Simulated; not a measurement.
System: TlCl (model cell, started as layered BN type), space group P6_3/mmc.

Symmetry: P6_3/mmc, No. 194, hexagonal system. The conventional cell has a = 5.348 Å, b = 5.348 Å, c = 6.305 Å, α = 90.00°, β = 90.00°, γ = 120.00°. Nearest to Tl lie 5 Cl at 3.09 to 3.15 Å. Nearest to Cl lie 5 Tl at 3.09 to 3.15 Å. Farther neighbours and most contacts between anions are not listed.

```yaml
crystal:
  lattice:
    - [5.34835, 0.00000, 0.00000]
    - [-2.67417, 4.63180, 0.00000]
    - [0.00000, 0.00000, 6.30538]
  atoms:
    - { symbol: Tl, position: [0.33333, 0.66667, 0.25000] }
    - { symbol: Tl, position: [0.66667, 0.33333, 0.75000] }
    - { symbol: Cl, position: [0.66667, 0.33333, 0.25000] }
    - { symbol: Cl, position: [0.33333, 0.66667, 0.75000] }
```

Computed with an electronic-structure code: DFT PBEsol, scalar-relativistic, plane waves, PAW. Run with cutoff 420 eV, 6×6×4 k-mesh, fixed occupations. With the field response the log warns that the k mesh is coarse for the force constants too, so the frequencies may not be converged. Spin-orbit coupling is left out, which can matter for the heavy elements here. The starting cell was built on a prototype and not taken from a measurement, so the phase need not exist.

Give the high-frequency dielectric tensor at this level of theory.

With one main axis (hexagonal system), two principal values must be equal and the third, along that axis, is free. The principal values of the high-frequency dielectric tensor are 3.32, 3.32 and 3.99.

High-frequency dielectric tensor:

```
3.32 0.00 0.00
0.00 3.32 0.00
0.00 0.00 3.99
```

Run time: 4.1 min on 4 threads of Arm Neoverse V2, shared host (DFPT phonons and Raman tensors, PBEsol, TlCl, 4 atoms, k-mesh 6×6×4, cutoff 420 eV).

[Logs are printed without paths, hosts, clocks, repeated set-up lines and the standing remarks that a program may print on its own settings, such as how far it seeks lower states.]

[Hosts, paths, dates, database ids (printed as entryN), source tags and the programs' standing remarks are cut or masked in the printed files.]
